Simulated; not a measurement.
# Y on Pd(111): change of the work function, part 3 of 4

How does one ordered layer of Y (fcc site) change the work function of Pd(111), and what dipole does each adsorbate carry?

Plane-wave DFT, PBE, built-in PAW (the session's first sound run).

So far, work function, upper face (eV): step 2 (the clean slab) 5.27; step 3 (17 atoms, coverage 0.25 ML, cell 2x2) 2.34.

### Step 5. The slab at 0.25 ML, atoms frozen

This step: plane-wave DFT, PBE, built-in PAW.

To see where the charge goes, the covered slab, the bare substrate and the adsorbate layer are each run at the same frozen positions and on the same grid.

The input, input.yaml:

```yaml
crystal:
  lattice:
    - [5.5012907577, 0.0, 0.0]
    - [2.7506453788, 4.7642575498, 0.0]
    - [0.0, 0.0, 27.9114458121]
  atoms:
    - { symbol: Pd, position: [0.0, 0.0, 0.3224483626] }
    - { symbol: Pd, position: [0.1666666667, 0.1666666667, 0.4029132931] }
    - { symbol: Pd, position: [0.3347045894, 0.3347045894, 0.4863556956] }
    - { symbol: Pd, position: [-0.0037969633, -0.0037969633, 0.5687231715] }
    - { symbol: Pd, position: [0.0, 0.5, 0.3224483626] }
    - { symbol: Pd, position: [0.1666666667, 0.6666666667, 0.4029132931] }
    - { symbol: Pd, position: [0.3347045894, 0.8305908213, 0.4863556956] }
    - { symbol: Pd, position: [-0.0037969633, 0.5075939265, 0.5687231715] }
    - { symbol: Pd, position: [0.5, 0.0, 0.3224483626] }
    - { symbol: Pd, position: [0.6666666667, 0.1666666667, 0.4029132931] }
    - { symbol: Pd, position: [0.8305908213, 0.3347045894, 0.4863556956] }
    - { symbol: Pd, position: [0.5075939265, -0.0037969633, 0.5687231715] }
    - { symbol: Pd, position: [0.5, 0.5, 0.3224483626] }
    - { symbol: Pd, position: [0.6666666667, 0.6666666667, 0.4029132931] }
    - { symbol: Pd, position: [0.8333333333, 0.8333333333, 0.4839920318] }
    - { symbol: Pd, position: [0.5, 0.5, 0.579596712] }
    - { symbol: "Y", position: [0.1666666667, 0.1666666667, 0.6399216202] }
kpoints:
  mp_grid: { grid: [6, 6, 1] }
hamiltonian:
  xc: pbe
scf:
  occupations: { method: fermi_dirac, width: 0.1 }
  convergence: { dr2_threshold: 1.0e-08 }
efield:
  axis: 3
  dipole_correction: true
  ramp_position: 0.97
  ramp_width: 0.06
output:
  write_potential: true
  write_density: true
  volumetric_format: npy
```

Command:

```console
$ dft run input.yaml --threads 4 --pin off --max-ram 6144MiB --backend cpu --events-out ev --progress --plain --runs-dir out
```

Numbers of over 12 decimals in the logs are rounded to 6 here.

The program printed:

```text
[...]
Crystal: 17 atoms, lattice volume = 731.547 Å³
Basis set: ecut = 420 eV, 14283 PW (Γ)
Bands: 180, of which v1, the nominal top of the filled ones, is band 150 counted from 1 (149 counted from 0)
Symmetry: 6 space group operations
[...]
k-points: 7 of 36 (time reversal used)
[...]
SCF iter   1: F=—  HF=-115412.432360 eV  |F-HF|=—  |Δ(HF+E_count)|=         —  Δρ=9.74e-3  dr2=7.31e0  ethr=1.77e-3  p=0.365 e·Å  D=9.03e-2 V/Å  ΔV_dip=-2.52 eV  dr2_dipole=1.55e0  V_vac-E_F(+/−)=2.47/4.99 eV  ⟨swp⟩=7.3  Hψ=5161  notcnv=0  defer=45
[...]
SCF iter  14: F=-115412.277840 eV  HF=-115412.277840 eV  |F-HF|=3.06e-10  |Δ(HF+E_count)|=  5.97e-10  Δρ=4.20e-7  dr2=2.48e-9  ethr=3.34e-12  p=0.418 e·Å  D=1.03e-1 V/Å  ΔV_dip=-2.89 eV  dr2_dipole=5.06e-11  V_vac-E_F(+/−)=2.34/5.23 eV  ⟨swp⟩=13.9  Hψ=3535  notcnv=0
SCF 1 converged in 14 iterations: F = -115412.277840 eV  dr2 = 2.48e-9
[...]
WARN: The output density's exchange-correlation potential varies sharply where the density is thin. Do not read a vacuum level from v_tot or v_xc, or from such a field of the output density. On a cell that repeats whose density bears no net charge and no dipole along the vacuum's axis use v_es (v_loc + v_h of the components); under efield.dipole_correction with no amplitude use v_es + v_field, which holds any externa [...]
SCF converged after 14 iterations
Free energy (F): -115412.277840 eV
[...]
Internal energy: -115411.360278 eV  (E = F + TS)
E sigma→0 (E₀):  -115411.819059 eV
Entropy (-TS):   -0.917563 eV (-53.974 meV/atom)
Fermi energy:    4.495676 eV
Dipole field:    D = 0.103402 V/Å  (p = 0.418031 e·Å, saw-weighted, corrected)
Work function:   Φ+ = 2.3415 eV   Φ− = 5.2276 eV
[...]
--- Band table (eV; the first three rows and the last of 7) ---
  k-point 0: bands = [... 146 lower, 4.6988, 4.6988, 4.7185, 4.8344, 4.8344, 4.8393, 5.0786, 5.4822, ... 26 higher]
  k-point 1: bands = [... 146 lower, 4.4691, 4.4979, 4.5337, 4.6262, 4.6393, 4.6437, 4.9614, 5.3866, ... 26 higher]
  k-point 2: bands = [... 146 lower, 4.2060, 4.3564, 4.3588, 4.3825, 4.4203, 4.6009, 4.6310, 5.1022, ... 26 higher]
  k-point 6: bands = [... 146 lower, 4.2103, 4.2365, 4.2627, 4.2672, 4.2814, 4.3204, 4.3250, 4.3338, ... 26 higher]
```

Run time: 35 s. Hardware: 4 threads of Arm Neoverse V2, shared host; peak memory 2.9 GiB; 2.3 min of CPU time.

The column dr2 measures how far the density is from self-consistency, as an energy; F and HF (Harris–Foulkes) agree once it is small.

This step gave:

```
energy at zero smearing : -115411.8191 eV
dipole along the normal : 0.4180 e·Å
```

The work function of the upper face is 2.34 eV.

### Step 6. The substrate of the 0.25 ML cell alone

System of this step: Y/Pd(111), substrate alone, atoms held. The cell holds 16 atoms: 16 Pd. Cell: a = 5.501 Å, b = 5.501 Å, c = 27.911 Å, α = 90.0°, β = 90.0°, γ = 60.0°. Vacuum lies along c.

The second part, atoms unmoved.

input.yaml: that of step 5 with these lines changed.

```diff
@@ -22,3 +22,2 @@
     - { symbol: Pd, position: [0.5, 0.5, 0.579596712] }
-    - { symbol: "Y", position: [0.1666666667, 0.1666666667, 0.6399216202] }
 kpoints:
```

The program printed:

```text
[...]
Crystal: 16 atoms, lattice volume = 731.547 Å³
Basis set: ecut = 420 eV, 14283 PW (Γ)
Bands: 173, of which v1, the nominal top of the filled ones, is band 144 counted from 1 (143 counted from 0)
Symmetry: 6 space group operations
[...]
k-points: 7 of 36 (time reversal used)
[...]
SCF iter   1: F=—  HF=-111561.700084 eV  |F-HF|=—  |Δ(HF+E_count)|=         —  Δρ=1.03e-2  dr2=5.66e0  ethr=1.77e-3  p=0.003 e·Å  D=6.20e-4 V/Å  ΔV_dip=-0.02 eV  dr2_dipole=1.68e-1  V_vac-E_F(+/−)=4.92/4.94 eV  ⟨swp⟩=7.4  Hψ=5023  notcnv=0  defer=39
[...]
SCF iter  13: F=-111561.573887 eV  HF=-111561.573887 eV  |F-HF|=3.93e-9  |Δ(HF+E_count)|=   6.93e-9  Δρ=6.67e-7  dr2=6.32e-9  ethr=3.47e-12  p=-0.006 e·Å  D=-1.42e-3 V/Å  ΔV_dip=0.04 eV  dr2_dipole=1.19e-10  V_vac-E_F(+/−)=5.28/5.25 eV  ⟨swp⟩=17.9  Hψ=4406  notcnv=0
SCF 1 converged in 13 iterations: F = -111561.573887 eV  dr2 = 6.32e-9
[...]
SCF converged after 13 iterations
Free energy (F): -111561.573887 eV
[...]
Internal energy: -111560.467954 eV  (E = F + TS)
E sigma→0 (E₀):  -111561.020920 eV
Entropy (-TS):   -1.105933 eV (-69.121 meV/atom)
Fermi energy:    2.816799 eV
Dipole field:    D = -0.001411 V/Å  (p = -0.005704 e·Å, saw-weighted, corrected)
Work function:   Φ+ = 5.2846 eV   Φ− = 5.2452 eV
[...]
--- Band table (eV; the first three rows and the last of 7) ---
  k-point 0: bands = [... 140 lower, 2.9973, 3.1434, 3.1434, 3.1533, 3.1575, 3.1575, 3.1932, 3.2331, ... 25 higher]
  k-point 1: bands = [... 140 lower, 2.8373, 2.8662, 2.8836, 2.9507, 2.9807, 2.9846, 3.0457, 3.6356, ... 25 higher]
  k-point 2: bands = [... 140 lower, 2.5661, 2.6873, 2.7119, 2.7660, 2.7774, 2.8081, 2.9430, 2.9667, ... 25 higher]
  k-point 6: bands = [... 140 lower, 2.5663, 2.5791, 2.5986, 2.6001, 2.6394, 2.6691, 2.6774, 2.7494, ... 25 higher]
```

It took 31 s on 4 threads; peak memory 2.7 GiB.

Numbers from this step:

```yaml
energy_at_zero_smearing: -111561.0209 eV
work_function_upper_face: 5.285 eV
work_function_lower_face: 5.245 eV
dipole_along_the_normal: -0.005704 e·Å
step_between_the_vacuum_levels: 0.03938 eV
```

The work function of the upper face is 5.28 eV.

### Step 7. The adsorbate layer of the 0.25 ML cell alone

System of this step: Y/Pd(111), adsorbate layer alone, atoms held. The cell holds 1 atom: 1 Y. Its edges and angles: a = 5.501 Å, b = 5.501 Å, c = 27.911 Å, α = 90.0°, β = 90.0°, γ = 60.0°. Vacuum lies along c.

The third part; a free layer of atoms may carry a moment, so spin is on.

input.yaml, the sections that differ from step 6:

```yaml
crystal:
  lattice:
    - [5.5012907577, 0.0, 0.0]
    - [2.7506453788, 4.7642575498, 0.0]
    - [0.0, 0.0, 27.9114458121]
  atoms:
    - { symbol: "Y", position: [0.1666666667, 0.1666666667, 0.6399216202], spin: 1.0 }
magnetization:
  spin_polarized: true
# kpoints, hamiltonian, scf, efield, output: as in step 6
```

The program printed:

```text
[...]
Crystal: 1 atoms, lattice volume = 731.547 Å³
Basis set: ecut = 420 eV, 14283 PW (Γ)
Bands: 10, of which v1, the nominal top of the filled ones, is band 6 counted from 1 (5 counted from 0)
Symmetry: 12 space group operations
k-points: 7 of 36
[...]
Starting moments: Σ|m| = 1 μB on 1 of 1 site
[...]
SCF iter   1: F=—  HF=-3844.937132 eV  |F-HF|=—  |Δ(HF+E_count)|=         —  Δρ=1.88e-3 (↑1.88e-3 ↓6.88e-4)  dr2=1.34e-1  dr2_m=5.27e-3  M=0.942 μB ∫|m|=0.942 μB  β_m=1.00  ethr=1.19e-3  p=-0.000 e·Å  D=-5.54e-10 V/Å  ΔV_dip=0.00 eV  dr2_dipole=2.10e-11  V_vac-E_F(+/−)=3.06/3.06 eV  ⟨swp⟩=1.0  Hψ=2380  notcnv=0
[...]
automatic band count: the SCF goes on with 14 bands, as 10 were too few: the levels above may hold too much charge
[...]
spin=Collinear: LDOS preconditioning applied to the charge; magnetization (m = ρ↑ − ρ↓) channel mixes plain (no charge-response kernel on spin).
SCF iter   2: F=—  HF=-3844.932578 eV  |F-HF|=—  |Δ(HF+E_count)|=   4.55e-3  Δρ=1.08e-3 (↑1.08e-3 ↓7.84e-4)  dr2=9.73e-2  dr2_m=2.15e-4  M=0.943 μB ∫|m|=0.943 μB  β_m=0.58  ethr=1.19e-3  p=0.000 e·Å  D=3.01e-6 V/Å  ΔV_dip=-0.00 eV  dr2_dipole=1.13e-8  V_vac-E_F(+/−)=3.07/3.07 eV  ⟨swp⟩=1.9  Hψ=225  notcnv=0
density mixer auto → msr1: a metal under ldos (density of states about μ 3.05 of a free-electron gas's, 30 screened modes)
SCF iter   3: F=—  HF=-3844.914358 eV  |F-HF|=—  |Δ(HF+E_count)|=   1.82e-2  Δρ=1.03e-3 (↑8.96e-4 ↓1.03e-3)  dr2=1.29e-2  dr2_m=4.92e-3  M=0.953 μB ∫|m|=0.953 μB  β_m=0.79  ethr=8.85e-4  p=-0.000 e·Å  D=-5.79e-6 V/Å  ΔV_dip=0.00 eV  dr2_dipole=2.10e-9  V_vac-E_F(+/−)=3.15/3.15 eV  ⟨swp⟩=2.4  Hψ=297  notcnv=0
[...]
SCF iter  16: F=-3844.958951 eV  HF=-3844.958951 eV  |F-HF|=9.09e-12  |Δ(HF+E_count)|=  6.04e-10  Δρ=7.46e-8 (↑7.46e-8 ↓1.62e-8)  dr2=5.28e-11  dr2_m=9.11e-12  M=0.993 μB ∫|m|=0.993 μB  ethr=1.82e-12  p=0.000 e·Å  D=2.18e-6 V/Å  ΔV_dip=-0.00 eV  dr2_dipole=5.15e-15  V_vac-E_F(+/−)=3.18/3.18 eV  ⟨swp⟩=6.3  Hψ=847  notcnv=0
SCF 1 converged in 16 iterations: F = -3844.958951 eV  dr2 = 5.28e-11
[...]
at 1 of the mixer's solves, the last at iteration 5, it left a direction of its history that read negative out of its fit and stepped the other way along it
[...]
SCF converged after 16 iterations
Magnetization: 0.9934 μB (5.9967 up, 5.0033 down)
Absolute magnetization: 0.9938 μB (∫|ρ↑−ρ↓|, with the PAW one-centre terms)
[...]
Per-site moments (μB) at R_I (Å): [(0.893872, 2.269282)]
Free energy (F): -3844.958951 eV
[...]
Internal energy: -3844.806442 eV  (E = F + TS)
E sigma→0 (E₀):  -3844.882697 eV
Entropy (-TS):   -0.152509 eV (-152.509 meV/atom)
Fermi energy:    -2.477649 eV
Dipole field:    D = 0.000002 V/Å  (p = 0.000009 e·Å, saw-weighted, corrected)
Work function:   Φ+ = 3.1823 eV   Φ− = 3.1823 eV
[...]
--- Band table (eV; the first three rows and the last of 14) ---
  k-point 0 ↑: bands = [... 2 lower, -27.6188, -27.6007, -4.5717, -2.6520, -2.2034, -2.2034, -1.8015, -1.8015, ... 4 higher]
  k-point 1 ↑: bands = [... 2 lower, -27.6190, -27.6007, -4.3754, -2.6230, -2.2784, -2.1035, -2.0299, -1.8224, ... 4 higher]
  k-point 2 ↑: bands = [... 2 lower, -27.6192, -27.6006, -3.8501, -2.5752, -2.3609, -2.1881, -1.8661, -1.8632, ... 4 higher]
  k-point 6 ↓: bands = [... 2 lower, -27.2797, -27.0774, -2.4913, -2.1951, -2.1951, -1.7968, -1.7968, -1.2158, ... 4 higher]
```

Run time: 6.9 s. Hardware: 4 threads; peak memory 0.9 GiB.

Numbers from this step:

| Item | Value |
| --- | --- |
| energy at zero smearing | -3844.8827 eV |
| total moment | 0.9934 μB |
| site moments | 0.8939 μB |
| work function, upper face | 3.182 eV |
| dipole along the normal | 9.03e-6 e·Å |

Site moment by atom:

```
atom  site moment (μB)
  Y1             0.894
```

The free layer carries a moment of 1.0 μB a cell.

### Step 8. Where the charge went at 0.25 ML

This step: plane-wave DFT, PBE, built-in PAW; density difference on adsorption.

The densities of the parts are taken from that of the whole and averaged over planes; the first moment of what is left gives the step in the potential.

This step gave:

- largest charge moved: 0.01222 e/Å²
- potential step from the moved charge: -2.924 eV

The electron density difference oscillates, so the rows of the table below give means over windows of 1 Å about each position, cut where the curve ends. Its maxima inside the range that stand out by 2 % of the span (Å: e/Å³): 10.9: 7.8e-4, 11.6: 6.5e-4, 13.2: 6.6e-4, 14.1: 0.00448, 15.8: 0.00802, 16.9: 0.0241, 18.3: 0.00197. Its minima: 9.9: -4.4e-4, 11.2: -0.00116, 12.6: -2.7e-4, 13.7: -2.1e-4, 15.4: -0.0102, 16.3: -0.00791, 17.9: -0.0116, 19.2: -0.00751.

Planar mean, whole system less its parts. The electron density difference by z; means over each step:

| z (Å) | electron density difference (e/Å³) |
| --- | --- |
| 5 | 1.0e-6 |
| 6 | 5.0e-6 |
| 7 | -1.1e-5 |
| 8 | -1.1e-4 |
| 9 | 1.8e-4 |
| 10 | -2.1e-4 |
| 11 | -7.9e-7 |
| 12 | 1.3e-4 |
| 13 | 1.2e-4 |
| 14 | 0.00207 |
| 15 | -0.00652 |
| 16 | -7.3e-4 |
| 17 | 0.0169 |
| 18 | -0.00351 |
| 19 | -0.00536 |
| 20 | -0.00279 |
| 21 | -2.0e-4 |
| 22 | 4.2e-5 |
| 23 | 2.0e-5 |
| 24 | 5.1e-6 |
| 25 | 1.1e-6 |

The electrons moved below z oscillates, so the rows of the table below give means over windows of 1 Å about each position, cut where the curve ends. Its maxima inside the range that stand out by 2 % of the span (Å: e/Å²): 14.4: 0.00224, 16.0: -0.00358, 17.6: 0.0122, 18.5: 0.00840. Its minima: 15.7: -0.00555, 16.4: -0.00548, 18.2: 0.00789.

Planar mean, whole system less its parts. Table of electrons moved below z by z; means over each step:

```
z (Å)  electrons moved below z (e/Å²)
    5                          5.8e-7
    6                          3.6e-6
    7                          5.1e-6
    8                         -7.8e-5
    9                          2.7e-6
   10                         -8.4e-5
   11                         -1.8e-5
   12                          2.9e-6
   13                         -2.9e-5
   14                         0.00106
   15                         -7.3e-4
   16                        -0.00477
   17                         0.00482
   18                         0.00940
   19                         0.00576
   20                          9.2e-4
   21                         -3.8e-5
   22                         -4.3e-5
   23                         -1.2e-5
   24                         -2.2e-6
   25                          1.2e-7
```

[end of part 3 of 4]

[Logs are printed without paths, hosts, clocks, repeated set-up lines and the standing remarks that a program may print on its own settings, such as how far it seeks lower states.]

[Hosts, paths, dates, database ids (printed as entryN), source tags and the programs' standing remarks are cut or masked in the printed files.]

[Maps of the electrostatic potential energy from the program leave out the sawtooth potential of an applied field or a dipole correction, so their vacuum need not be flat; planar profiles and work functions include it.]
